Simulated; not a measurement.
# The 1T-FeClI bilayer (AA) between two gates

Aim: screening and gap of the neutral 1T-FeClI bilayer (AA) between oppositely charged gates.

Program: an electronic-structure code. Level of theory: plane-wave DFT, PBEsol-D3(BJ), built-in PAW. Results are calculated unless marked as measured.

## 1. Starting point

The cell holds 6 atoms: 2 I, 2 Fe and 2 Cl. Its edges and angles: a = 3.604 Å, b = 3.604 Å, c = 47.959 Å, α = 90.0°, β = 90.0°, γ = 120.0°. Regions: layer 1: 1T-FeClI, 3 atoms (1 I, 1 Fe and 1 Cl); layer 2: 1T-FeClI, 3 atoms (1 I, 1 Fe and 1 Cl). Vacuum lies along c.

As a file:

```cif
data_structure
_symmetry_space_group_name_H-M 'P 1'
_symmetry_Int_Tables_number 1
_cell_length_a 3.6040
_cell_length_b 3.6040
_cell_length_c 47.9588
_cell_angle_alpha 90.000
_cell_angle_beta 90.000
_cell_angle_gamma 120.000
_cell_volume 539.47
loop_
_atom_site_label
_atom_site_type_symbol
_atom_site_fract_x
_atom_site_fract_y
_atom_site_fract_z
_atom_site_occupancy
I1 I 0.66667 0.33333 0.41181 1
Fe2 Fe 0.00000 0.00000 0.44650 1
Cl3 Cl 0.33333 0.66667 0.46664 1
I4 I 0.66667 0.33333 0.53336 1
Fe5 Fe 0.00000 0.00000 0.56805 1
Cl6 Cl 0.33333 0.66667 0.58819 1
```

## 2. Relaxation

The starting cell is a guess, so the in-plane lattice and the atoms are relaxed first, with the slab cut off from its images along the normal.

File input.yaml:

```yaml
crystal:
  lattice:
    - [3.603982, 0.0, 0.0]
    - [-1.801991, 3.1211399668, 0.0]
    - [0.0, 0.0, 47.9587690793]
  atoms:
    - { symbol: I, position: [0.6666666667, 0.3333333333, 0.4118120706] }
    - { symbol: Fe, position: [0.0, 0.0, 0.4464987523], spin: 4.0 }
    - { symbol: Cl, position: [0.3333333333, 0.6666666667, 0.4666380095] }
    - { symbol: I, position: [0.6666666667, 0.3333333333, 0.5333619905] }
    - { symbol: Fe, position: [0.0, 0.0, 0.5680486722], spin: 4.0 }
    - { symbol: Cl, position: [0.3333333333, 0.6666666667, 0.5881879294] }
  periodic: [true, true, false]
magnetization:
  spin_polarized: true
kpoints:
  mp_grid: { grid: [12, 12, 1] }
hamiltonian:
  xc: pbesol
  dispersion: d3bj
scf:
  occupations: { method: fermi_dirac, width: 0.05 }
  convergence: { dr2_threshold: 1.0e-09 }
relax:
  f_tol: 0.004
  max_steps: 90
  cell: {}
output:
  write_potential: true
  write_density: true
  volumetric_format: npy
```

Started as:

```
$ dft run input.yaml --threads 8 --pin off --max-ram 12288MiB --backend cpu --events-out ev --progress --plain --runs-dir out
```

Numbers of over 12 decimals in the logs are rounded to 6 here.

What it wrote:

```text
Warning: relax.cell: scf.convergence.dr2_threshold = 1e-9 eV is looser than the 1.76094493864e-10 eV advised for a relaxation that steers and ends on the stress (1e-10 eV for each atom of the cell: 6, times the square of relax.cell.stress_2d_tol = 0.05 N/m over 18.5 Å (the atoms' height at the walk's start and 5 Å past either face), 2.709e-2 GPa, over a crystal's default 0.05). What an SCF threshold leaves in a stress goes as its square root, and in the free energy as the threshold itself, and one threshold admits the most on a small cell: [figures from the program's tests cut] Set scf.convergence.dr2_threshold to 1.76094493864e-10 eV or tighter. [rest of the remark cut]
Engine: dft, aarch64-unknown-linux-gnu
Pseudopotentials: kind: paw
Pseudopotential: I, paw, valence charge 17, recommended cutoff 420 eV (normal), I.paw
Pseudopotential: Fe, paw, valence charge 16, recommended cutoff 420 eV (normal), Fe.paw
Pseudopotential: Cl, paw, valence charge 7, recommended cutoff 420 eV (normal), Cl.paw
Functional definition: PBEsol
  exchange = pbesol_x
  correlation = pbesol_c
Crystal: 6 atoms, lattice volume = 539.466 Å³
Basis set: ecut = 420 eV, 10409 PW (Γ), exchange–correlation on 50×50×648 points (8 copies of the dense FFT grid, shifted against one another)
Bands: 53, of which v1, the nominal top of the filled ones, is band 40 counted from 1 (39 counted from 0)
Symmetry: 6 space group operations
Space group: P3m1 (ITA 156), of the structure as read, at distance tolerance 8.1e-5 Å
Magnetic group: BNS 156.49 (UNI 1279), of the structure as read, at distance tolerance 8.1e-5 Å
k-points: 19 of 144 (time reversal used)
Non-local potential: I, projectors of the file, l = 0: 2, l = 1: 2, l = 2: 2, l = 3: 2
Non-local potential: Fe, projectors of the file, l = 0: 3, l = 1: 2, l = 2: 3, l = 3: 1
Non-local potential: Cl, projectors of the file, l = 0: 2, l = 1: 2, l = 2: 2
PAW form: soft (Blöchl's): semilocal exchange-correlation on the pseudo side does not see the compensation charge
PAW frozen core: I, regenerated for the run's functional, and the local potential with it (the file was generated under x = pbe(κ = 0.804, μ = 0.219515), c = pbe(β = 0.066725))
PAW frozen core: Fe, regenerated for the run's functional, and the local potential with it (the file was generated under x = pbe(κ = 0.804, μ = 0.219515), c = pbe(β = 0.066725))
PAW frozen core: Cl, regenerated for the run's functional, and the local potential with it (the file was generated under x = pbe(κ = 0.804, μ = 0.219515), c = pbe(β = 0.066725))
PAW one-centre angular grid: I, 590 points (default); XC on 64 Gauss nodes
PAW one-centre angular grid: Fe, 590 points (default); XC on 64 Gauss nodes
PAW one-centre angular grid: Cl, 110 points (default); XC on 64 Gauss nodes
Initial density: superposition of atomic densities (neutral atoms: chi_scale 0, normalization atom)
Starting moments: Σ|m| = 8 μB on 2 of 6 sites
Initial wavefunctions: pseudopotential atomic-orbital guess
Functional: x = pbesol(κ = 0.804, μ = 0.123457), c = pbesol(β = 0.046)
iter 1 solved again at ethr=8.80e-4 eV; its pass at ethr=3.10e-3 eV (dr2=7.04e-1 eV) is discarded
SCF iter   1: F=—  HF=-25884.742124 eV  |F-HF|=—  |Δ(HF+E_count)|=         —  Δρ=8.06e-3 (↑6.42e-3 ↓8.06e-3)  dr2=7.15e-1  dr2_m=1.12e-1  M=7.998 μB ∫|m|=8.018 μB  β_m=0.30  ethr=8.80e-4  ⟨swp⟩=3.3  Hψ=18487  notcnv=0  defer=2
Mixer restart at iter 1: flushing history
preconditioner: auto → LDOS  [metal: Δε(μ)=0.045 eV  Ē_g=10.418 eV  σ=0.050 eV  W_gap=0.22  n_scr=30 (ndim 8)  ℏωp=10.6 eV  f_vac=0.745  D(μ)=3.36/eV (n_scr^D=16)]
spin=Collinear: LDOS preconditioning applied to the charge; magnetization (m = ρ↑ − ρ↓) channel mixes plain (no charge-response kernel on spin).
SCF iter   2: F=—  HF=-25885.368117 eV  |F-HF|=—  |Δ(HF+E_count)|=   6.26e-1  Δρ=5.63e-3 (↑5.57e-3 ↓5.63e-3)  dr2=2.55e-1  dr2_m=7.63e-2  M=7.987 μB ∫|m|=8.009 μB  β_m=0.43  ethr=8.80e-4  ⟨swp⟩=4.8  Hψ=4772  notcnv=0  defer=86
SCF iter   3: F=—  HF=-25886.060347 eV  |F-HF|=—  |Δ(HF+E_count)|=         —  Δρ=7.05e-3 (↑7.05e-3 ↓5.34e-3)  dr2=7.38e-2  dr2_m=1.64e-1  M=7.665 μB ∫|m|=7.694 μB  β_m=0.43  ethr=3.18e-4  ⟨swp⟩=4.3  Hψ=4493  notcnv=0  defer=202
SCF iter   4: F=—  HF=-25886.152338 eV  |F-HF|=—  |Δ(HF+E_count)|=         —  Δρ=5.01e-3 (↑5.01e-3 ↓3.98e-3)  dr2=1.93e-2  dr2_m=9.01e-2  M=7.627 μB ∫|m|=7.660 μB  β_m=0.43  ethr=9.22e-5  ⟨swp⟩=2.8  Hψ=3281  notcnv=0  defer=202
SCF iter   5: F=—  HF=-25886.208171 eV  |F-HF|=—  |Δ(HF+E_count)|=   5.58e-2  Δρ=3.49e-3 (↑3.49e-3 ↓2.76e-3)  dr2=9.32e-3  dr2_m=4.39e-2  M=7.602 μB ∫|m|=7.638 μB  β_m=0.71  ethr=2.41e-5  ⟨swp⟩=2.7  Hψ=3292  notcnv=0  defer=202
SCF iter   6: F=—  HF=-25886.240943 eV  |F-HF|=—  |Δ(HF+E_count)|=   3.28e-2  Δρ=4.85e-4 (↑2.07e-4 ↓4.85e-4)  dr2=8.88e-4  dr2_m=4.32e-4  M=7.526 μB ∫|m|=7.571 μB  β_m=0.72  ethr=1.16e-5  ⟨swp⟩=3.1  Hψ=4521  notcnv=0  defer=201
SCF iter   7: F=—  HF=-25886.241383 eV  |F-HF|=—  |Δ(HF+E_count)|=   4.40e-4  Δρ=1.62e-4 (↑1.61e-4 ↓1.62e-4)  dr2=2.36e-4  dr2_m=5.91e-5  M=7.526 μB ∫|m|=7.571 μB  β_m=0.80  ethr=1.11e-6  ⟨swp⟩=3.5  Hψ=4393  notcnv=0  defer=202
SCF iter   8: F=—  HF=-25886.241558 eV  |F-HF|=—  |Δ(HF+E_count)|=   1.75e-4  Δρ=8.16e-5 (↑7.15e-5 ↓8.16e-5)  dr2=6.53e-5  dr2_m=1.29e-5  M=7.529 μB ∫|m|=7.574 μB  β_m=0.77  ethr=2.95e-7  ⟨swp⟩=2.4  Hψ=3521  notcnv=0  defer=202
SCF iter   9: F=—  HF=-25886.241568 eV  |F-HF|=—  |Δ(HF+E_count)|=   9.98e-6  Δρ=3.68e-5 (↑2.42e-5 ↓3.68e-5)  dr2=1.54e-5  dr2_m=1.85e-6  M=7.530 μB ∫|m|=7.575 μB  β_m=0.74  ethr=8.16e-8  ⟨swp⟩=2.9  Hψ=4162  notcnv=0  defer=202
SCF iter  10: F=—  HF=-25886.241570 eV  |F-HF|=—  |Δ(HF+E_count)|=   2.44e-6  Δρ=1.19e-5 (↑5.54e-6 ↓1.19e-5)  dr2=9.83e-7  dr2_m=1.88e-7  M=7.530 μB ∫|m|=7.575 μB  β_m=0.77  ethr=1.93e-8  ⟨swp⟩=3.3  Hψ=4164  notcnv=0  defer=202
SCF iter  11: F=—  HF=-25900.109757 eV  |F-HF|=—  |Δ(HF+E_count)|=         —  Δρ=1.13e-1 (↑1.13e-1 ↓1.06e-1)  dr2=2.31e-1  dr2_m=5.97e1  M=0.025 μB ∫|m|=7.468 μB  β_m=1.00  ethr=1.23e-9  ⟨swp⟩=3.4  Hψ=4473  notcnv=0  defer=202
Mixer restart at iter 11: flushing history
SCF iter  12: F=—  HF=-25886.574022 eV  |F-HF|=—  |Δ(HF+E_count)|=    1.35e1  Δρ=1.47e-2 (↑6.39e-3 ↓1.47e-2)  dr2=2.39e0  dr2_m=1.04e-1  M=0.274 μB ∫|m|=7.248 μB  β_m=0.77  ethr=6.25e-5  ⟨swp⟩=5.6  Hψ=6114  notcnv=0  defer=212
SCF iter  13: F=—  HF=-25886.303953 eV  |F-HF|=—  |Δ(HF+E_count)|=   2.70e-1  Δρ=8.20e-3 (↑8.20e-3 ↓2.40e-3)  dr2=3.14e-1  dr2_m=1.09e-1  M=-0.045 μB ∫|m|=7.534 μB  β_m=0.73  ethr=6.25e-5  ⟨swp⟩=4.9  Hψ=6338  notcnv=0  defer=179
[...]
SCF iter   8: F=—  HF=-25887.142373 eV  |F-HF|=—  |Δ(HF+E_count)|=   1.32e-9  Δρ=1.48e-7 (↑1.48e-7 ↓1.42e-7)  dr2=1.04e-9  dr2_m=6.03e-11  M=-0.062 μB ∫|m|=7.971 μB  β_m=0.75  ethr=1.00e-12  ⟨swp⟩=2.6  Hψ=3085  notcnv=0  defer=60
iter 9 met the thresholds in force, and the SCF goes on: an eigenvalue changes by 0.36 meV, over its tolerance of 0.05 meV (output.eigenvalues, Limitations)
SCF iter   9: F=-25887.142373 eV  HF=-25887.142373 eV  |F-HF|=5.82e-11  |Δ(HF+E_count)|=   1.88e-9  Δρ=2.69e-8 (↑1.80e-8 ↓2.69e-8)  dr2=7.46e-12  dr2_m=1.37e-12  M=-0.062 μB ∫|m|=7.971 μB  β_m=0.74  ethr=1.00e-12  ⟨swp⟩=24.7  Hψ=15122  notcnv=0
iter 10 met the thresholds in force, and the SCF goes on: an eigenvalue changes by 0.10 meV, over its tolerance of 0.05 meV (output.eigenvalues, Limitations)
SCF iter  10: F=-25887.142373 eV  HF=-25887.142373 eV  |F-HF|=1.75e-10  |Δ(HF+E_count)|=  1.27e-10  Δρ=1.28e-8 (↑1.12e-8 ↓1.28e-8)  dr2=2.44e-12  dr2_m=4.39e-13  M=-0.062 μB ∫|m|=7.971 μB  β_m=1.00  ethr=1.00e-12  ⟨swp⟩=6.8  Hψ=9428  notcnv=0
Mixer restart at iter 10: flushing history
SCF iter  11: F=-25887.142373 eV  HF=-25887.142373 eV  |F-HF|=4.07e-10  |Δ(HF+E_count)|=  2.15e-10  Δρ=2.84e-8 (↑2.84e-8 ↓2.22e-8)  dr2=2.51e-11  dr2_m=9.63e-13  M=-0.062 μB ∫|m|=7.971 μB  ethr=1.00e-12  ⟨swp⟩=7.1  Hψ=9500  notcnv=0
the starting moments were not kept: 1 of 2 ended reversed and 1 kept their direction, counting a site from 0.1 μB. The largest reversed, site 4 (counted from 0, in the order of the report's site_moments_mub), started with +4.0 μB and closes at -3.4e0 μB in its sphere. The net magnetisation is 6.2e-2 μB in size, at most 0.1 of the 8 μB that the starting moments add up to as vectors.
WARN: dispersion: an atom stands within reach of a switch of its C6 between two reference coordination numbers of its element: through that C6 alone, e_disp changes by 0.025 eV or more while the distances to its neighbours run over a stretch of 0.05 Å that contains this geometry (sites counted from 0 in the run's list of atoms or, in a supercell that it derives, in that cell's: here a list of 6) — site 1 (Fe): coordination number 5.325 (about 5.06 to 5.59 with every neighbour 0.05 Å farther or nearer), switch near 5.393 between the references 1.648 (weight 0.98) and 9.138 (weight 0.02), e_disp changing by some 0.12 eV; [rest of the remark cut]
SCF 19 converged in 11 iterations: F = -25887.142373 eV  dr2 = 2.51e-11
relax step  19: F+E_penalty+E_count = -25887.14237300 eV  Δ(F+E_penalty+E_count) = -1.095e-3 eV  max|allowed force component| = 1.736e-3 eV/Å  Δτ_max = 0.0000 Å  P = -0.004 N/m  Ω = 563.772 Å³  fix = [c, alpha, beta]  reactions: c -0.000 N/m  stress off target by 3.53e-3 N/m on what of the cell is left free  SCF on the basis re-selected at this cell (its energy is not comparable with the rows above)  (11 SCF iters)
basis re-selected at this cell: Δ(F+E_penalty+E_count) = -1.095e-3 eV, ΔP = +0.001 N/m vs the last step (what re-selecting the basis moved, of the pressure what is left beyond the Pulay correction that the steps carried, after the strain that the cell walked since its last selection, with what the two solves' SCF thresholds leave and, on support functions, any second-order correction that the steps lacked; it is no m [...]
WARN: The output density's exchange-correlation potential varies sharply where the density is thin. Do not read a vacuum level from v_tot or v_xc, or from such a field of the output density. On a cell that repeats whose density bears no net charge and no dipole along the vacuum's axis use v_es (v_loc + v_h of the components); under efield.dipole_correction with no amplitude use v_es + v_field, which holds any externa [...]
dispersion: the relaxed geometry stands within reach of a switch of an atom's C6, across which e_disp changes (each atom's share, over what another start of this relaxation can change, by strains that relax.cell.fix and crystal.periodic leave, which move a neighbour at the mean distance by 0.05 Å at the most, and each atom moved with its periodic images by 0.025 Å at the most, and none along a coordinate that relax.c [...]
SCF converged after 11 iterations
an eigenvalue changed by more than its tolerance at an iteration that met the thresholds in force, so the SCF went on 2 times, its first undamped step at iteration 10: the last check found none over its tolerance
Magnetization: -0.0623 μB (39.9689 up, 40.0311 down)
Absolute magnetization: 7.9723 μB (∫|ρ↑−ρ↓|, with the PAW one-centre terms)
Spin contamination: 3.9072 ħ² per cell (⟨S²⟩ above its minimum at these occupations)
Per-site moments (μB) at R_I (Å): [(0.190226, 1.126375), (3.344800, 1.027030), (0.129259, 1.027030), (-0.197403, 1.126119), (-3.378773, 1.025857), (-0.143107, 1.025857)]
Free energy (F): -25887.142373 eV
Harris-Foulkes:  -25887.142373 eV  (|F-HF|=4.07e-10)
Internal energy: -25887.105673 eV  (E = F + TS)
E sigma→0 (E₀):  -25887.124023 eV
Entropy (-TS):   -0.036700 eV (-6.117 meV/atom)
Fermi energy:    -5.010583 eV
--- Per-component energies (eV) ---
  E_band       = -2534.807693
  E_kinetic    = 1385.163201
  E_local      = -417748.429942  (includes V_loc(G=0)·N_el)
  E_nonlocal   = 343.366894
  E_hartree    = 207857.831615
  E_xc         = -692.828061
  E_vxc        = -792.281277  (∫ρ·V_xc dr)
  E_paw        = -13436.827010  (= ΣΔE_a)
  E_vpaw       = -1438.291976  (= ΣTr[D̂ρ^β])
  E_aug_tail   = 0.001820  (compensation charges beyond the density's cutoff)
  E_ewald      = 196404.712852
  E_disp       = -1.436593  (pairwise vdW)
  E_core_change = 1.339552  (= ΣΔE_core)
  E_smearing   = -0.036700  (= −TS)
  E_closure    = 0.000000  (closes the sum)
  Σ components = -25887.142373   (vs F -25887.142373, Δ=0.00e0)
--- Forces (eV/Å), atoms counted from 1 ---
  atom   1  I      0.00000000     0.00000000     0.00112603
  atom   2  Fe    -0.00000000    -0.00000000    -0.00019978
  atom   3  Cl    -0.00000000    -0.00000000    -0.00082701
  atom   4  I      0.00000000     0.00000000    -0.00062065
  atom   5  Fe    -0.00000000    -0.00000000     0.00173575
  atom   6  Cl    -0.00000000    -0.00000000    -0.00121419
  max |Σ_I F_I| component: 1.55e-7 eV/Å
--- 2D stress c σ (N/m, compression-positive) ---
       -0.003526       0.000000       0.000000
        0.000000      -0.003526       0.000000
        0.000000       0.000000      -0.000000
  P = ½ c Tr σ = -0.0035 N/m
--- Band table (eV; the first three rows and the last of 38) ---
  k-point 0 ↑: bands = [... 36 lower, -6.0491, -5.2797, -5.2797, -5.1095, -5.1095, -4.8142, -3.3564, -3.3564, ... 9 higher]
  k-point 1 ↑: bands = [... 36 lower, -6.2091, -5.5124, -5.2331, -5.1907, -5.1546, -4.7222, -3.5700, -3.4065, ... 9 higher]
  k-point 2 ↑: bands = [... 36 lower, -6.5141, -6.2316, -5.3698, -5.2481, -4.9609, -4.5972, -3.8460, -3.5067, ... 9 higher]
  k-point 18 ↓: bands = [... 36 lower, -7.5293, -6.6895, -5.9294, -4.9007, -4.7955, -4.7451, -4.0380, -3.4957, ... 9 higher]
  the weakly bound empty levels are not read free of the cell's end (no_gap_told)
--- Relaxed structure (18 steps of the walk, 15 accepted, 1 SCFs on fresh bases) ---
  F+E_penalty+E_count = -25887.14237300 eV   max|allowed force component| = 1.736e-3 eV/Å   (the final SCF, on the basis selected at the relaxed cell)
  cell:  # Å, volume = 563.7717 Å³
    - [3.684277, 0, 0]
    - [-1.842139, 3.190678, 0]
    - [0, 0, 47.9587690793]
  atoms:
    - { symbol: I, position: [0.666667, 0.333333, 0.407143] }
    - { symbol: Fe, position: [-1.0392283498746756e-18, -2.0784566997493543e-18, 0.442844] }
    - { symbol: Cl, position: [0.333333, 0.666667, 0.469824] }
    - { symbol: I, position: [0.666667, 0.333333, 0.532170] }
    - { symbol: Fe, position: [0, -1.1274125005919892e-19, 0.567850] }
    - { symbol: Cl, position: [0.333333, 0.666667, 0.594717] }
```

Wall time 6.3 min (8 threads of Arm Neoverse V2, shared host); peak memory 2.2 GiB.

Relaxation path:

```tsv
step	energy less that of the first step (eV)	largest force component (eV/Å)	volume (Å³)
1	0.0000	1.7603	539.47
2	-0.4493	1.0755	542.61
3	-0.6460	0.1607	543.64
4	-0.7120	2.5678	554.37
5	-0.6038	1.4085	570.32
6	-0.7655	0.9133	572.81
7	-0.8203	0.6905	573.01
8	-0.8675	1.5345	567.45
9	-0.8485	0.5199	569.59
10	-0.8674	0.3711	571.33
11	-0.8738	0.3452	566.97
12	-0.8848	0.0954	560.65
13	-0.8830	0.4691	562.92
14	-0.8858	0.0949	563.14
15	-0.8861	0.0372	563.69
16	-0.8862	0.0128	563.69
17	-0.8862	0.0061	563.76
18	-0.8862	0.0017	563.77
19*	-0.8873	0.0017	563.77
```

Relaxation steps marked * repeat the geometry before them on a plane-wave basis chosen anew for their cell, so energy and pressure can jump there. Relaxation steps 5, 9, 13 were tried and not accepted.

Forces are held to the 6 operations that the run works with; a distortion that breaks them can't arise in this run.

```tsv
cell as run	before	after	change
a (Å)	3.604	3.684	+2.2 %
b (Å)	3.604	3.684	+2.2 %
```

The atoms that moved most (Å, along periodic axes as changes of fractional coordinates times the final cell, across vacuum about the mean position):

```tsv
atom	dx	dy	dz	length
Cl6	0.000	0.000	0.313	0.313
I1	0.000	0.000	-0.224	0.224
Fe2	0.000	0.000	-0.175	0.175
Cl3	0.000	0.000	0.153	0.153
I4	0.000	0.000	-0.057	0.057
Fe5	0.000	0.000	-0.010	0.010
```

The relaxed structure:

```xyz
6
Lattice="3.6843 0.0000 0.0000 -1.8421 3.1907 0.0000 0.0000 0.0000 47.9588" Properties=species:S:1:pos:R:3
I     1.8421    1.0636   19.5261
Fe    0.0000    0.0000   21.2382
Cl    0.0000    2.1271   22.5322
I     1.8421    1.0636   25.5222
Fe    0.0000    0.0000   27.2334
Cl    0.0000    2.1271   28.5219
```

Numbers from this step:

| Quantity | Value |
| --- | --- |
| energy at zero smearing | -25887.1240 eV |
| total moment | -0.06228 μB |
| site moments | 0.1902, 3.345, 0.1293, -0.1974, -3.379, -0.1431 μB |

Site moment by atom:

```tsv
atom	site moment (μB)
I1	0.19
Fe2	3.34
Cl3	0.13
I4	-0.20
Fe5	-3.38
Cl6	-0.14
```

The lattice constant a goes from 3.604 to 3.684 Å.

[end of part 1 of 3]

[Logs are printed without paths, hosts, clocks, repeated set-up lines and the standing remarks that a program may print on its own settings, such as how far it seeks lower states.]

[Hosts, paths, dates, database ids (printed as entryN), source tags and the programs' standing remarks are cut or masked in the printed files.]

[Maps of the electrostatic potential energy from the program leave out the sawtooth potential of an applied field or a dipole correction, so their vacuum need not be flat; planar profiles and work functions include it.]
